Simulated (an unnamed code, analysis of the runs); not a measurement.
# Scatterers in a linear Ag chain, part 5 of 6

Aim: how strongly do single defects scatter electrons in this chain?

unnamed code; DFT PBE, plane waves, PAW; relaxation of a chain's period (the session's first sound run).

So far, conductance of the junction (G₀): step 5 (the open system, 13 atoms, spin none, defect F placed at the side, top site) 0.615; step 8 (the open system, 13 atoms, spin none, defect C set into the chain) 0.668.

## Step 11: The open system, 12 atoms, spin collinear, defect one Ag replaced by Co

This step: DFT PBE, plane waves, PAW; transmission of a junction in a chain (unnamed code).

The transmission is computed for this geometry, now with spin, unlike the transmission run before, since moments are present or seeded here.

input.yaml

```yaml
crystal:
  lattice:
    - [7.5, 0.0, 0.0]
    - [0.0, 7.5, 0.0]
    - [0.0, 0.0, 31.4952231622]
  atoms:
    - { symbol: Ag, position: [0.5, 0.5, 0.0] }
    - { symbol: Ag, position: [0.5, 0.5, 0.084238232] }
    - { symbol: Ag, position: [0.5, 0.5, 0.168476465] }
    - { symbol: Ag, position: [0.5, 0.5, 0.252714697] }
    - { symbol: Ag, position: [0.5, 0.5, 0.3366290963] }
    - { symbol: Ag, position: [0.5, 0.5, 0.4208943097] }
    - { symbol: Co, position: [0.5, 0.5, 0.5], spin: 2.23 }
    - { symbol: Ag, position: [0.5, 0.5, 0.5791056903] }
    - { symbol: Ag, position: [0.5, 0.5, 0.6633709037] }
    - { symbol: Ag, position: [0.5, 0.5, 0.747285303] }
    - { symbol: Ag, position: [0.5, 0.5, 0.831523535] }
    - { symbol: Ag, position: [0.5, 0.5, 0.915761768] }
magnetization:
  spin_polarized: true
kpoints:
  mp_grid: { grid: [1, 1, 4] }
scf:
  occupations: { method: fermi_dirac, width: 0.05 }
hamiltonian:
  xc: pbe
output:
  transmission:
    e_range: [-2, 2]
    de: 0.035
    kmesh: [1, 1]
    reduced_basis: true
    leads: [[11, 0]]
  dos: { projected: true, e_range: [-4, 3] }
  write_potential: true
  write_density: true
  volumetric_format: npy
```

On the command line:

```bash
$ dft run input.yaml --threads 4 --pin off --max-ram 8192MiB --backend cpu --events-out ev --progress --plain --runs-dir out
```

Numbers of over 12 decimals in the logs are rounded to 6 here.

The log of the run:

```text
[...]
Crystal: 12 atoms, lattice volume = 1771.606 Å³
Basis set: ecut = 420 eV, 34633 PW (Γ)
Bands: 137, of which v1, the nominal top of the filled ones, is band 113 counted from 1 (112 counted from 0)
Symmetry: 16 space group operations
[...]
k-points: 3 of 4
[...]
Starting moments: Σ|m| = 2.23 μB on 1 of 12 sites
[...]
SCF iter  15: F=-88604.028855 eV  HF=-88604.028855 eV  |F-HF|=1.99e-8  |Δ(HF+E_count)|=   2.59e-8  Δρ=8.29e-7 (↑5.03e-7 ↓8.29e-7)  dr2=2.45e-8  dr2_m=4.83e-9  M=2.435 μB ∫|m|=2.645 μB  ethr=9.02e-12  ⟨swp⟩=10.7  Hψ=3663  notcnv=0
SCF 1 converged in 15 iterations: F = -88604.028855 eV  dr2 = 2.45e-8
[...]
transmission: 80 of 480 steps passed
transmission: 120 of 480 steps passed
[...]
transmission: 480 of 480 steps passed
Symmetry: 8 space group operations
[...]
SCF iter   9: F=-88604.048538 eV  HF=-88604.048538 eV  |F-HF|=8.79e-9  |Δ(HF+E_count)|=  2.91e-11  Δρ=4.86e-7 (↑5.14e-8 ↓4.86e-7)  dr2=9.50e-9  dr2_m=1.07e-9  M=2.486 μB ∫|m|=2.690 μB  ethr=4.21e-12  ⟨swp⟩=1.0  Hψ=1668  notcnv=0
SCF 2 converged in 9 iterations: F = -88604.048538 eV  dr2 = 9.50e-9
[...]
SCF iter   2: F=-88604.048538 eV  HF=-88604.048538 eV  |F-HF|=1.31e-8  |Δ(HF+E_count)|=  2.62e-10  Δρ=6.22e-7 (↑5.58e-8 ↓6.22e-7)  dr2=1.47e-8  dr2_m=1.36e-9  M=2.486 μB ∫|m|=2.690 μB  ethr=3.53e-12  ⟨swp⟩=10.5  Hψ=2063  notcnv=0
SCF 3 converged in 2 iterations: F = -88604.048538 eV  dr2 = 1.47e-8
transmission: 80 of 480 steps passed
transmission: 120 of 480 steps passed
[...]
transmission: 480 of 480 steps passed
Symmetry: 4 space group operations
[...]
SCF iter  10: F=-88604.060676 eV  HF=-88604.060676 eV  |F-HF|=4.07e-9  |Δ(HF+E_count)|=  1.46e-11  Δρ=3.58e-7 (↑3.58e-7 ↓2.89e-7)  dr2=2.92e-9  dr2_m=1.35e-10  M=2.512 μB ∫|m|=2.701 μB  ethr=1.30e-12  ⟨swp⟩=1.0  Hψ=3080  notcnv=0
SCF 4 converged in 10 iterations: F = -88604.060676 eV  dr2 = 2.92e-9
[...]
SCF iter   2: F=-88604.060676 eV  HF=-88604.060676 eV  |F-HF|=7.06e-9  |Δ(HF+E_count)|=  7.28e-10  Δρ=6.35e-7 (↑1.42e-7 ↓6.35e-7)  dr2=9.12e-9  dr2_m=2.20e-9  M=2.512 μB ∫|m|=2.701 μB  ethr=1.26e-12  ⟨swp⟩=10.8  Hψ=3363  notcnv=0
SCF 5 converged in 2 iterations: F = -88604.060676 eV  dr2 = 9.12e-9
transmission: 80 of 480 steps passed
transmission: 120 of 480 steps passed
[...]
transmission: 480 of 480 steps passed
Symmetry: 2 space group operations
[...]
SCF iter   3: F=-88604.060676 eV  HF=-88604.060676 eV  |F-HF|=2.97e-8  |Δ(HF+E_count)|=   2.26e-7  Δρ=7.33e-7 (↑4.25e-7 ↓7.33e-7)  dr2=3.11e-8  dr2_m=8.84e-10  M=2.512 μB ∫|m|=2.701 μB  ethr=4.42e-11  ⟨swp⟩=2.0  Hψ=2322  notcnv=0
an SCF along what the orbitals of the run's state read of its open shells (or to have them read: on a GPU, or by another smearing), with 14 of the crystal's symmetry operations given up, reached no lower state that the run goes on to. This is no proof of a minimum
[...]
SCF iter   4: F=—  HF=-88604.048533 eV  |F-HF|=—  |Δ(HF+E_count)|=   1.58e-4  Δρ=1.01e-4 (↑1.45e-5 ↓1.01e-4)  dr2=2.86e-4  dr2_m=3.41e-5  M=2.488 μB ∫|m|=2.694 μB  ethr=4.42e-7  ⟨swp⟩=1.0  Hψ=2296  notcnv=0
an SCF from an earlier converged SCF that another search, or another magnetic order, replaced, along what its orbitals showed of its open shells (or to have them read), with 12 of the crystal's symmetry operations given up, reached no lower state that the run goes on to. This is no proof of a minimum
[...]
SCF iter   3: F=—  HF=-88604.060882 eV  |F-HF|=—  |Δ(HF+E_count)|=   2.71e-3  Δρ=5.12e-4 (↑6.35e-5 ↓5.12e-4)  dr2=9.12e-3  dr2_m=8.85e-4  M=2.535 μB ∫|m|=2.722 μB  ethr=4.42e-7  ⟨swp⟩=1.0  Hψ=2375  notcnv=0
[...]
SCF converged after 2 iterations
Stability not told: the SCF's own minimisation came to no verdict on its close; the lowest value that the minimisation read is 2.1e-2 (residual 1.9e-4): no lower mode is shown, and none is ruled out
Magnetization: 2.5118 μB (114.2559 up, 111.7441 down)
Absolute magnetization: 2.7024 μB (∫|ρ↑−ρ↓|, with the PAW one-centre terms)
[...]
Per-site moments (μB) at R_I (Å): [(0.00210556, 1.094405), (-0.00286277, 1.094405), (0.00243701, 1.094405), (-0.00333155, 1.090197), (0.00371087, 1.090197), (0.021543, 1.027724), (2.269991, 1.027724), (0.021543, 1.027724), (0.00371087, 1.090197), (-0.00333155, 1.090197), (0.00243701, 1.094405), (-0.00286277, 1.094405)]
Free energy (F): -88604.060676 eV
[...]
Internal energy: -88603.999003 eV  (E = F + TS)
E sigma→0 (E₀):  -88604.029840 eV
Entropy (-TS):   -0.061673 eV (-5.139 meV/atom)
Fermi energy:    -2.564875 eV
[...]
--- Band table (eV; the first three rows and the last of 6) ---
  k-point 0 ↑: bands = [... 109 lower, -3.6337, -3.6103, -3.3364, -3.2949, -2.6972, -2.6645, -1.6167, -1.6029, ... 20 higher]
  k-point 1 ↑: bands = [... 109 lower, -3.6523, -3.5737, -3.4204, -3.1905, -2.8752, -2.4584, -1.9242, -1.2650, ... 20 higher]
  k-point 2 ↑: bands = [... 109 lower, -3.6613, -3.5246, -3.4881, -3.0643, -3.0252, -2.2105, -2.2034, -0.9130, ... 20 higher]
  k-point 2 ↓: bands = [... 109 lower, -3.0252, -3.0210, -2.5795, -2.1887, -2.1445, -1.8840, -1.8738, -0.8836, ... 20 higher]
--- Transmission ---
  basis      : 497 plane waves across, 40 finite elements along
  points     : 1, standing for a mesh of 1 x 1
[...]
filled         : 3.0 meV over the level at which it is neutral
    channels       : 1.000000e0 up, 1.000000e0 down
[...]
junction   : crystal 0 to crystal 0, 0.63 to 29.47 Å
    transmission   : 9.908079e-1 up, 2.338893e-3 down
    error estimate : 1.084269e-4 up, 1.147124e-5 down from the reduction of the transverse basis, at the most 1.213069e-3 at -1.090000 eV
    conductance    : 1.0064e14 S/m² at 300 K (1.1298e14 on every other energy)
[...]
resistance     : 1.3227e-4 Ω µm² beyond half of each lead's own
```

Elapsed: 22 min, on 4 threads of Arm Neoverse V2, shared host; peak memory 5.4 GiB.

This step gave:

```
energy at zero smearing                                       : -88604.0298 eV
absolute moment                                               : 2.702 μB
transmission at the energy nearest the Fermi level, spin up   : 0.9908
transmission at the energy nearest the Fermi level, spin down : 0.002339
channels at the energy nearest the Fermi level, spin up       : 1
channels at the energy nearest the Fermi level, spin down     : 1
step of the lead's Hamiltonian                                : 6.1 meV
conductance of the junction                                   : 0.7306 G₀
```

Transmission against energy, zero at the Fermi level:

```tsv
energy (eV)	spin up	spin down
-2.00	0.347	0.0477
-1.90	0.325	0.0265
-1.79	0.294	0.00844
-1.69	0	0
-1.58	0	0
-1.48	0	0
-1.37	0	0
-1.23	0	0
-1.12	0	0
-1.02	0.844	0.889
-0.92	0.872	0.942
-0.81	0.904	0.963
-0.70	0.933	0.973
-0.60	0.951	0.980
-0.49	0.961	0.986
-0.39	0.968	0.991
-0.28	0.974	0.991
-0.18	0.981	0.983
-0.07	0.987	0.886
-0.01	0.991	0.00234
0.07	0.994	0.842
0.17	0.997	0.958
0.28	0.999	0.976
0.38	1.000	0.982
0.48	1.000	0.985
0.59	1.000	0.986
0.69	1.000	0.986
0.80	0.999	0.985
0.91	0.999	0.985
1.01	0.999	0.984
1.11	0.998	0.983
1.22	0.997	0.982
1.36	0.996	0.981
1.47	0.995	0.980
1.57	0.994	0.979
1.68	0.992	0.978
1.78	0.990	0.977
1.89	0.989	0.976
1.99	0.987	0.975
```

Open channels of the lead against energy, zero at the Fermi level:

```tsv
energy (eV)	spin up	spin down
-2.000	3	3
-1.790	1	1
-1.615	0	0
-1.405	0	0
-1.195	0	0
-0.985	1	1
-0.810	1	1
-0.600	1	1
-0.390	1	1
-0.215	1	1
-0.005	1	1
0.205	1	1
0.415	1	1
0.590	1	1
0.800	1	1
1.010	1	1
1.185	1	1
1.395	1	1
1.605	1	1
1.815	1	1
```

Projected DOS an atom over height of the atomic layer and energy from the Fermi level. Layers: Ag Ag Ag Ag Ag Ag Co Ag Ag Ag Ag Ag (hydrogen named only where alone); broadened by a Gaussian of 0.15 eV, since few k-points sample the long cell.

Ten even steps from '_' (0.2 states/eV) to '@' (11.0 states/eV), each cell a mean:
```
________________________
________________________
____________::__________
____________--__________
____________..__________
____________..__________
____________..__________
____________--__________
____________::__________
________________________
________________________
__________..::..________
__________..++..________
::::::....__::__....::::
::::::--::______::--::::
++++====++......++====++
%%@@@@%%@@--::--@@%%@@@@
++++**++**@@..@@**++**++
::::::::..**__**..::::::
::::::::..--__--..::::::
::::::::::==__==::::::::
______....::__::....____
```
Columns: height of the atomic layer (Å) from 0 to 28.8; rows upwards: energy from the Fermi level (eV) from -3.98 to 1.47.

Site moment by atom:

```tsv
atom	site moment (μB)
Ag1	0.00
Ag2	0.00
Ag3	0.00
Ag4	0.00
Ag5	0.00
Ag6	0.02
Co7	2.27
Ag8	0.02
Ag9	0.00
Ag10	0.00
Ag11	0.00
Ag12	0.00
```

The conductance is 0.731 G₀, with 1 spin-up and 1 spin-down channels open in the lead; the transmission at the nearest energy alone would give 0.497 G₀, so T(E) varies within the thermal window. The lead's Hamiltonian steps by 6.1 meV, which the program lets pass, though it counts in the error estimate. The largest term of the program's error estimate is 12 %.

## Step 12: Conductance and thermopower from T(E), 12 atoms

This step: Landauer integrals over the computed T(E), interpolated linearly between its energies (analysis of the runs above).

This step gave:

- conductance at 300 K, interpolated from T(E): 0.7408 G₀
- thermopower at 300 K: -2.274 μV/K
- Lorenz number over L0: 1.219
- spin polarisation of the transmission: 83.51 %

T(E) held rigid; rough near sharp steps of T(E). Table of conductance at 300 K by shift of the leads' level:

shift of the leads' level (eV), log10 conductance at 300 K (G₀) and a bar from the least value:
```
    -1.65       -2.4 
    -1.20       -1.7 #########
    -1.15       -0.9 ##################
    -1.05       -0.1 ############################
    -1.00       -0.1 #############################
    -0.90        0.0 ##############################
    -0.80        0.0 ##############################
    -0.75        0.0 ##############################
    -0.65        0.0 ##############################
    -0.60        0.0 ##############################
    -0.50        0.0 ##############################
    -0.40        0.0 ##############################
    -0.35        0.0 ##############################
    -0.25        0.0 ##############################
    -0.20        0.0 ##############################
    -0.10        0.0 ##############################
     0.00       -0.1 ############################
     0.05       -0.1 #############################
     0.15        0.0 ##############################
     0.20        0.0 ##############################
     0.30        0.0 ##############################
     0.35        0.0 ##############################
     0.45        0.0 ##############################
     0.55        0.0 ##############################
     0.60        0.0 ##############################
     0.70        0.0 ##############################
     0.75        0.0 ##############################
     0.85        0.0 ##############################
     0.95        0.0 ##############################
     1.00        0.0 ##############################
     1.10        0.0 ##############################
     1.15        0.0 ##############################
     1.25        0.0 ##############################
     1.35        0.0 ##############################
     1.40        0.0 ##############################
     1.50        0.0 ##############################
     1.55        0.0 ##############################
     1.65        0.0 ##############################
```

T(E) held rigid; rough near sharp steps of T(E). The thermopower at 300 K by shift of the leads' level:

shift of the leads' level (eV), thermopower at 300 K (μV/K) and a bar from the least value:
```
    -1.65        380 ##############################
    -1.20       -391 
    -1.15       -235 ######
    -1.05        -41 ##############
    -1.00        -13 ###############
    -0.90         -3 ###############
    -0.80         -2 ###############
    -0.75         -1 ###############
    -0.65         -1 ###############
    -0.60         -1 ###############
    -0.50         -1 ###############
    -0.40          0 ###############
    -0.35          0 ###############
    -0.25          0 ###############
    -0.20          1 ###############
    -0.10         11 ################
     0.00         -2 ###############
     0.05        -17 ###############
     0.15         -4 ###############
     0.20         -2 ###############
     0.30          0 ###############
     0.35          0 ###############
     0.45          0 ###############
     0.55          0 ###############
     0.60          0 ###############
     0.70          0 ###############
     0.75          0 ###############
     0.85          0 ###############
     0.95          0 ###############
     1.00          0 ###############
     1.10          0 ###############
     1.15          0 ###############
     1.25          0 ###############
     1.35          0 ###############
     1.40          0 ###############
     1.50          0 ###############
     1.55          0 ###############
     1.65          0 ###############
```

The two levels move by half the bias each and T(E) is held rigid. Current from the zero-bias T(E) against bias:

```tsv
bias (V)	current from the zero-bias T(E) (μA)
0.000	0
0.100	5.98
0.200	12.8
0.300	20.2
0.400	27.7
0.500	35.3
0.600	42.9
0.700	50.6
0.800	58.2
0.900	65.8
1.000	73.5
1.100	81.1
1.200	88.7
1.300	96.2
1.400	104
1.500	111
1.600	119
1.700	126
1.800	134
1.900	141
2.000	148
```

The thermopower is -2.27 μV/K. The Lorenz ratio is 1.22, where the Wiedemann-Franz law gives 1. Moving the level by up to 0.1 eV either way gives -17 to 18 μV/K.

(Part 5 of 6 ends here.)

[Logs are printed without paths, hosts, clocks, repeated set-up lines and the standing remarks that a program may print on its own settings, such as how far it seeks lower states.]

[Hosts, paths, dates, database ids (printed as entryN), source tags and the programs' standing remarks are cut or masked in the printed files.]
